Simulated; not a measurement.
# CeO2/CaF2: band offsets and transmission through a thin layer, part 2 of 3

Is the second crystal in CeO2/CaF2 a barrier for electrons, for holes, or both? The lead is CeO2 fluorite(111) and the layer set into it CaF2 fluorite(111), on a common net of side 3.861 Å (+0.0 % and -0.9 % against typed lattice constants near PBE's). Layer spacings come from each crystal relaxed along the normal on that net, and the joins take bond lengths estimated from both crystals. The first steps treat the bulk crystals alone.

PBE DFT, plane waves, PAW files (the session's first sound run).

So far, slowest decay in the lead, at its filling level (Å⁻¹): step 6 (T(E) of the stack, stack CeO2 18 / CaF2 3, barrier …) 0.472.

## (7) T(E) of the stack, stack CeO2 18 / CaF2 6, barrier thickness 6.42 Å

System of this step: CeO2 (18) / CaF2 (6). The cell holds 24 atoms: 12 O, 6 Ce, 4 F and 2 Ca. Cell: a = 3.861 Å, b = 3.861 Å, c = 25.467 Å, α = 85.7°, β = 94.3°, γ = 120.0°. Regions: 0: CeO2, 18 atoms (12 O and 6 Ce); 1: CaF2, 6 atoms (4 F and 2 Ca). The structure's axis is c.

A thicker layer on the same net, with the same lead.

Contents of input.yaml:

```yaml
crystal:
  lattice:
    - [3.861, 0.0, 0.0]
    - [-1.9305, 3.343724084, 0.0]
    - [-1.9305, 1.1145746947, 25.3687873332]
  atoms:
    - { symbol: O, position: [0.0, 0.0, 0.0] }
    - { symbol: Ce, position: [0.3437075149, 0.6562924851, 0.0311225446] }
    - { symbol: O, position: [0.6874150297, 0.3125849703, 0.0622450892] }
    - { symbol: O, position: [0.3748206379, 0.6251793621, 0.1244619136] }
    - { symbol: Ce, position: [0.7185281527, 0.2814718473, 0.1555844582] }
    - { symbol: O, position: [0.0622356676, -0.0622356676, 0.1867070028] }
    - { symbol: O, position: [0.7496412757, 0.2503587243, 0.2489238272] }
    - { symbol: Ce, position: [0.0933487906, -0.0933487906, 0.2800463718] }
    - { symbol: O, position: [0.4370563055, 0.5629436945, 0.3111689164] }
    - { symbol: O, position: [0.1244619136, -0.1244619136, 0.3733857408] }
    - { symbol: Ce, position: [0.4681694285, 0.5318305715, 0.4045082854] }
    - { symbol: O, position: [0.8118769433, 0.1881230567, 0.43563083] }
    - { symbol: O, position: [0.4992825515, 0.5007174485, 0.4978476545] }
    - { symbol: Ce, position: [0.8429900663, 0.1570099337, 0.528970199] }
    - { symbol: O, position: [0.1866975812, -0.1866975812, 0.5600927436] }
    - { symbol: O, position: [0.8741031894, 0.1258968106, 0.6223095681] }
    - { symbol: Ce, position: [0.2178107042, -0.2178107042, 0.6534321127] }
    - { symbol: O, position: [0.5615182191, 0.4384817809, 0.6845546572] }
    - { symbol: F, position: [0.2490222717, -0.2490222717, 0.7470668152] }
    - { symbol: Ca, position: [0.5929900663, 0.4070099337, 0.778970199] }
    - { symbol: F, position: [0.936957861, 0.063042139, 0.8108735829] }
    - { symbol: F, position: [0.6245603581, 0.3754396419, 0.8736810744] }
    - { symbol: Ca, position: [0.9685281527, 0.0314718473, 0.9055844582] }
    - { symbol: F, position: [0.3124959473, -0.3124959473, 0.937487842] }
kpoints:
  mp_grid: { grid: [8, 8, 1] }
scf:
  occupations: { method: fixed }
  max_iter: 120
hamiltonian:
  xc: pbe
output:
  eigenvalues: true
  transmission:
    leads: [[7, 10]]
    kpoints: [[0.0, 0.0], [0.2656, 0.2708]]
    e_range: [-1.5, 3.9]
    de: 0.07
  write_potential: true
  write_density: true
  volumetric_format: npy
  elf: true
```

The run is started by

```bash
$ dft run input.yaml --threads 4 --pin off --max-ram 10240MiB --backend cpu --events-out ev --progress --plain --runs-dir out
```

The job ended after 29 s (4 threads of Arm Neoverse V2, shared host; peak memory 1.5 GiB).

Numbers from this step:

```yaml
free_energy: -53174.1554 eV
fermi_energy: 9.325 eV
gap_on_the_k_mesh: 1.933 eV
potential_step_in_the_lower_lead: 3.9 meV
```

One spin. Table of transmission, mean over the listed wavevectors by energy, zero at the highest filled level on the SCF mesh:

```
energy (eV)  transmission, mean over the listed wavevectors
    -1.5000                                         0.00263
    -1.2200                                          3.6e-4
    -1.1500                                           0.315
    -1.0100                                         0.00458
    -0.7300                                         0.00360
    -0.5200                                          4.1e-8
    -0.2400                                          6.8e-6
    -0.0300                                          1.2e-7
     0.2500                                               0
     0.5300                                               0
     0.7400                                               0
     1.0200                                               0
     1.2300                                               0
     1.5100                                               0
     1.7200                                               0
     2.0000                                          6.4e-4
     2.2800                                          4.6e-4
     2.4900                                          1.2e-5
     2.7700                                          4.9e-4
     2.9800                                          7.3e-7
     3.2600                                               0
     3.4700                                               0
     3.7500                                               0
```

ELF in the ca plane at fractional y = 0.031, with atoms of O and F and Ca within 0.2 Å of it. It is the smooth field of the valence electrons, not physical close to the nuclei.

Values, 6 rows by 16 columns, each cell a mean:
```
0.16 0.53 0.46 0.62 0.81 0.40 0.77 0.49 0.02 0.02 0.59 0.71 0.37 0.83 0.49 0.67
0.11 0.73 0.55 0.68 0.81 0.41 0.77 0.36 0.02 0.02 0.32 0.62 0.11 0.40 0.13 0.27
0.10 0.53 0.39 0.42 0.52 0.14 0.30 0.29 0.06 0.17 0.06 0.07 0.13 0.07 0.16 0.04
0.53 0.11 0.08 0.05 0.43 0.47 0.39 0.72 0.14 0.34 0.09 0.02 0.18 0.08 0.15 0.07
0.76 0.15 0.03 0.06 0.51 0.48 0.32 0.58 0.10 0.20 0.08 0.24 0.05 0.31 0.15 0.45
0.62 0.14 0.13 0.18 0.38 0.17 0.41 0.21 0.03 0.03 0.40 0.75 0.29 0.82 0.50 0.67
```
Columns run along c (16.0 Å, from fractional 0.37 to 1.00 of the cell), rows up along a (3.9 Å). Atoms in or near the plane, at fractional coordinates: F at (0.81, 0.94), Ca at (0.91, 0.97).

Electrostatic potential energy in the ca plane at fractional y = 0.031, with atoms of O and F and Ca within 0.2 Å of it. With pseudopotentials it is smooth inside the atoms' cores, unlike the true potential.

Ten even steps from '0' (-35 eV) to '9' (14 eV), each cell a mean:
```
99999999852014798437999999999500398500037972
99996689730002796115999999999721698621268998
99984489730003797338999999999988999876789999
99997799852125899988889999999999999999999999
99999999986678999986678999999999999999999999
99999999999999999864357999999899999999999999
78999999999998999753357999999999999999999999
35999999999998999864468999999999999987789999
56999999999889999987789999999998999741258984
99999999986567999988999999999832698500037960
```
Columns run along c (16.0 Å, from fractional 0.37 to 1.00 of the cell; values clipped at the 3rd and 97th percentile), rows up along a (3.9 Å). Atoms in or near the plane, at fractional coordinates: F at (0.81, 0.94), Ca at (0.91, 0.97).

Valence density in the ca plane at fractional y = 0.031, with atoms of O and F and Ca within 0.2 Å of it. It is the smooth field of the valence electrons, not physical close to the nuclei.

Values in units of 1e0 e/Å³, 6 rows by 16 columns, each cell a mean:
```
0.1 0.6 0.4 1.1 1.8 0.5 3.0 0.5 0.0 0.0 1.3 6.5 0.5 4.1 1.3 1.3
0.1 1.5 0.8 1.4 1.9 0.5 2.2 0.4 0.0 0.0 0.3 0.9 0.1 0.6 0.2 0.2
0.1 0.5 0.3 0.5 0.9 0.2 0.4 0.4 0.1 0.1 0.1 0.1 0.1 0.1 0.1 0.1
0.5 0.1 0.1 0.1 0.5 0.4 0.5 1.1 0.2 0.3 0.2 0.0 0.1 0.1 0.1 0.1
1.6 0.1 0.0 0.1 0.5 0.4 0.4 0.8 0.2 0.1 0.1 0.1 0.1 0.5 0.2 0.4
0.8 0.1 0.1 0.2 0.6 0.2 0.5 0.3 0.0 0.0 0.5 2.6 0.3 3.7 1.4 2.1
```
Columns run along c (16.0 Å, from fractional 0.37 to 1.00 of the cell), rows up along a (3.9 Å). Atoms in or near the plane, at fractional coordinates: F at (0.81, 0.94), Ca at (0.91, 0.97).

At the listed wavevectors the lead's channels close after -0.03 eV and open again at +1.93 eV (grid energies). At +2.13 eV, 0.2 eV over the upper of these grid energies, the mean transmission is 6.3e-4, and at -0.23 eV it is 8.0e-6. In the worse lead the potential repeats within 3.9 meV, which the program lets pass.

## (8) T(E) of the stack, stack CeO2 18 / CaF2 9, barrier thickness 9.63 Å

System of this step: CeO2 (18) / CaF2 (9). The cell holds 27 atoms: 12 O, 6 Ce, 6 F and 3 Ca. Cell: a = 3.861 Å, b = 3.861 Å, c = 28.581 Å, α = 90.0°, β = 90.0°, γ = 120.0°. Regions: 0: CeO2, 18 atoms (12 O and 6 Ce); 1: CaF2, 9 atoms (6 F and 3 Ca). The structure's axis is c.

Contents of input.yaml:

```yaml
crystal:
  lattice:
    - [3.861, 0.0, 0.0]
    - [-1.9305, 3.343724084, 0.0]
    - [0.0, 0.0, 28.5808375472]
  atoms:
    - { symbol: O, position: [0.0, 0.0, 0.0] }
    - { symbol: Ce, position: [0.3333333333, 0.6666666667, 0.0276248453] }
    - { symbol: O, position: [0.6666666667, 0.3333333333, 0.0552496905] }
    - { symbol: O, position: [0.3333333333, 0.6666666667, 0.1104742929] }
    - { symbol: Ce, position: [0.6666666667, 0.3333333333, 0.1380991381] }
    - { symbol: O, position: [0.0, 0.0, 0.1657239834] }
    - { symbol: O, position: [0.6666666667, 0.3333333333, 0.2209485857] }
    - { symbol: Ce, position: [0.0, 0.0, 0.248573431] }
[... 15 atom lines left out ...]
    - { symbol: F, position: [0.0, 0.0, 0.8321285075] }
    - { symbol: F, position: [0.6666666667, 0.3333333333, 0.887877395] }
    - { symbol: Ca, position: [0.0, 0.0, 0.916195325] }
    - { symbol: F, position: [0.3333333333, 0.6666666667, 0.9445132551] }
kpoints:
  mp_grid: { grid: [8, 8, 1] }
scf:
  occupations: { method: fixed }
  max_iter: 120
hamiltonian:
  xc: pbe
output:
  eigenvalues: true
  transmission:
    leads: [[7, 10]]
    kpoints: [[0.0, 0.0], [0.2656, 0.2708]]
    e_range: [-1.5, 3.9]
    de: 0.07
  write_potential: true
  write_density: true
  volumetric_format: npy
```

Wall time 21 s (4 threads); peak memory 1.4 GiB.

At the listed wavevectors the lead's channels close after -0.03 eV and open again at +1.93 eV (grid energies). At +2.13 eV, 0.2 eV over the upper of these grid energies, the mean transmission is 2.1e-5, and at -0.23 eV it is 6.6e-7. In the worse lead the potential repeats within 4 meV, which the program lets pass.

## (9) T(E) of the stack, stack CeO2 18 / CaF2 12, barrier thickness 12.84 Å

System of this step: CeO2 (18) / CaF2 (12). The cell holds 30 atoms: 12 O, 6 Ce, 8 F and 4 Ca. Cell: a = 3.861 Å, b = 3.861 Å, c = 31.871 Å, α = 93.5°, β = 86.5°, γ = 120.0°. Regions: 0: CeO2, 18 atoms (12 O and 6 Ce); 1: CaF2, 12 atoms (8 F and 4 Ca). The structure's axis is c.

Contents of input.yaml:

```yaml
crystal:
  lattice:
    - [3.861, 0.0, 0.0]
    - [-1.9305, 3.343724084, 0.0]
    - [1.9305, -1.1145746947, 31.7928877612]
  atoms:
    - { symbol: O, position: [0.0, 0.0, 0.0] }
    - { symbol: Ce, position: [0.3250553686, 0.6749446314, 0.0248338943] }
    - { symbol: O, position: [0.6501107371, 0.3498892629, 0.0496677887] }
    - { symbol: O, position: [0.3002289921, 0.6997710079, 0.0993130238] }
    - { symbol: Ce, position: [0.6252843606, 0.3747156394, 0.1241469181] }
    - { symbol: O, position: [-0.0496602708, 0.0496602708, 0.1489808124] }
    - { symbol: O, position: [0.6004579842, 0.3995420158, 0.1986260475] }
    - { symbol: Ce, position: [-0.0744866473, 0.0744866473, 0.2234599418] }
[... 18 atom lines left out ...]
    - { symbol: F, position: [0.0503037859, 0.9496962141, 0.8490886424] }
    - { symbol: F, position: [-0.2997350646, 0.2997350646, 0.8992051938] }
    - { symbol: Ca, position: [0.0251126166, 0.9748873834, 0.9246621503] }
    - { symbol: F, position: [0.3499602978, 0.6500397022, 0.9501191067] }
kpoints:
  mp_grid: { grid: [8, 8, 1] }
scf:
  occupations: { method: fixed }
  max_iter: 120
hamiltonian:
  xc: pbe
output:
  eigenvalues: true
  dos: { projected: true, e_range: [-5, 7], de: 0.05 }
  transmission:
    leads: [[7, 10]]
    kpoints: [[0.0, 0.0], [0.2656, 0.2708]]
    e_range: [-1.5, 3.9]
    de: 0.07
  write_potential: true
  write_density: true
  volumetric_format: npy
checkpoint:
  write: b12.run
  compress: false
  write_wavefunctions: false
```

It took 48 s on 4 threads; peak memory 2.1 GiB; 3.1 min of CPU time.

One spin. The transmission, mean over the listed wavevectors by energy, zero at the highest filled level on the SCF mesh:

```
energy (eV)  transmission, mean over the listed wavevectors
    -1.5000                                          1.1e-5
    -1.2200                                          3.9e-8
    -1.1500                                          0.0181
    -1.0100                                          7.1e-6
    -0.7300                                          1.5e-6
    -0.5200                                         4.5e-10
    -0.2400                                          1.5e-8
    -0.0300                                          5.0e-9
     0.2500                                               0
     0.5300                                               0
     0.7400                                               0
     1.0200                                               0
     1.2300                                               0
     1.5100                                               0
     1.7200                                               0
     2.0000                                          6.7e-7
     2.2800                                          3.9e-7
     2.4900                                          1.8e-8
     2.7700                                          1.1e-6
     2.9800                                         9.7e-10
     3.2600                                               0
     3.4700                                               0
     3.7500                                               0
```

At the listed wavevectors the lead's channels close after -0.03 eV and open again at +1.93 eV (grid energies). At +2.13 eV, 0.2 eV over the upper of these grid energies, the mean transmission is 6.1e-7, and at -0.23 eV it is 1.6e-8. In the worse lead the potential repeats within 3.9 meV, which the program lets pass.

## (10) The series together

Times are for 4 threads of Arm Neoverse V2, shared host. Results by setting:

```
no.  barrier thickness (Å)  potential step in the lower lead (meV)  time  memory (GiB)
  1                    3.2                                     4.1  21 s           1.2
  2                   6.42                                     3.9  29 s           1.5
  3                   9.63                                       4  21 s           1.4
  4                  12.84                                     3.9  48 s           2.1
```

The runs together. The transmission, mean over the listed wavevectors by energy, zero at the highest filled level on the SCF mesh:

```
energy (eV)      3.2     6.42    9.63    12.84
    -1.5000    0.103  0.00263  1.7e-4   1.1e-5
    -1.3600    0.890  0.00352  2.3e-4   1.1e-5
    -1.2200   0.0352   3.6e-4  1.1e-5   3.9e-8
    -1.1500   0.0432    0.315   0.384   0.0181
    -1.0100    0.198  0.00458  1.8e-4   7.1e-6
    -0.9400    0.964  0.00472  1.8e-4   5.8e-6
    -0.7300    0.454  0.00360  7.8e-5   1.5e-6
    -0.5200   6.9e-4   4.1e-8  7.6e-8  4.5e-10
    -0.2400    0.250   6.8e-6  4.9e-7   1.5e-8
    -0.0300   0.0556   1.2e-7  3.9e-7   5.0e-9
     0.2500        0        0       0        0
     0.5300        0        0       0        0
     0.7400        0        0       0        0
     1.0200        0        0       0        0
     1.2300        0        0       0        0
     1.5100        0        0       0        0
     1.7200        0        0       0        0
     2.0000  0.00792   6.4e-4  2.6e-5   6.7e-7
     2.2800   0.0332   4.6e-4  1.2e-5   3.9e-7
     2.4900   6.3e-4   1.2e-5  5.5e-7   1.8e-8
     2.7000    0.117   7.2e-4  4.0e-5   1.7e-6
     2.7700   0.0376   4.9e-4  2.6e-5   1.1e-6
     2.9800   8.0e-4   7.3e-7  5.1e-8  9.7e-10
     3.2600        0        0       0        0
     3.4700        0        0       0        0
     3.7500        0        0       0        0
```

## (11) Aligning the bands

This step: Band offsets by the line-up of averaged potentials, PBE DFT, plane waves, PAW files.

The middles of both crystals in the thickest stack are taken as bulk-like. The averaged potential there ties each bulk run's band edges to one scale.

Contents of align.yaml:

```yaml
offset:
  left: { bulk: { run: CeO2.run }, window: [5.529, 11.844], period: 3.1574 }
  right: { bulk: { run: CaF2.run }, window: [22.429, 26.71], period: 3.2121 }
  interface: { run: b12.run, axis: 3 }
```

The run is started by

```bash
$ dft align-bands align.yaml -- --threads 4 --pin off
```

Run time: 0.09 s. Hardware: 4 threads.

Numbers from this step:

```yaml
valence_band_offset: -2.129 eV
conduction_band_offset: 3.176 eV
line_up_of_the_mean_potentials: 2.822 eV
climb_of_the_potential_across_the_left_window: 3.47e-6 eV
climb_of_the_potential_across_the_right_window: 1.19e-4 eV
```

The valence offset is -2.13 eV. Inside the windows the averaged potential varies by 0.0053 eV at most, within the program's limit of 0.03 eV. By hand: the valence edge lies +4.973 eV from the mean potential in the first crystal and +0.023 eV in the second, and the means differ by +2.822 eV across the join, so the offset is (+0.023) − (+4.973) + (+2.822) = -2.129 eV.

## (12) The alignment as a diagram

This step: Band alignment, PBE DFT, plane waves, PAW files.

No new run: the edges on one scale.

The band alignment (eV, zero at the valence edge of the left side):

```
            conduction bottom  valence top
CeO2 (PBE)               1.89         0.00
CaF2 (PBE)               5.07        -2.13
```

## (13) Relaxing the interfaces

This step: PBE DFT, plane waves, PAW files.

The stack is relaxed at a fixed cell, since the spacings at the joins were only estimated. The total length stays as laid. The atoms in the middle of the lead are held.

Edit input.yaml of step 9 so:

```diff
@@ -43,16 +43,7 @@
   xc: pbe
+relax:
+  f_tol: 0.03
+  max_steps: 40
+  constraints: [{ sites: [3, 4, 5, 6, 7, 8, 9, 10, 11, 12, 13, 14] }]
 output:
-  eigenvalues: true
-  dos: { projected: true, e_range: [-5, 7], de: 0.05 }
-  transmission:
-    leads: [[7, 10]]
-    kpoints: [[0.0, 0.0], [0.2656, 0.2708]]
-    e_range: [-1.5, 3.9]
-    de: 0.07
-  write_potential: true
-  write_density: true
-  volumetric_format: npy
-checkpoint:
-  write: b12.run
-  compress: false
-  write_wavefunctions: false
+  forces: true
```

The run is started by

```bash
$ dft run input.yaml --threads 4 --pin off --max-ram 10240MiB --backend cpu --events-out ev --progress --plain --runs-dir out
```

Elapsed: 1.8 min, on 4 threads; peak memory 2.1 GiB; 7 min of CPU time.

The steps of the relaxation:

```
step  energy less that of the first step (eV)  largest force component (eV/Å)
   1                                   0.0000                          0.6046
   2                                  -0.0495                          0.1888
   3                                  -0.0527                          0.1761
   4                                  -0.0563                          0.0143
   5                                  -0.0563                          0.0143
```

The atoms that moved most (Å):

```
atom     dx     dy      dz  length
 F19  0.000  0.000   0.078   0.078
 F30  0.000  0.000  -0.078   0.078
Ca29  0.000  0.000  -0.030   0.030
Ca20  0.000  0.000   0.030   0.030
  O1  0.000  0.000   0.029   0.029
 O18  0.000  0.000  -0.029   0.029
 F27  0.000  0.000  -0.022   0.022
 F22  0.000  0.000   0.022   0.022
```

Numbers from this step:

```
free energy  : -60053.8278 eV
Fermi energy : 8.382 eV
```

The largest force component on a free atom ends at 0.014 eV/Å.

[end of part 2 of 3]

[Logs are printed without paths, hosts, clocks, repeated set-up lines and the standing remarks that a program may print on its own settings, such as how far it seeks lower states.]

[Hosts, paths, dates, database ids (printed as entryN), source tags and the programs' standing remarks are cut or masked in the printed files.]
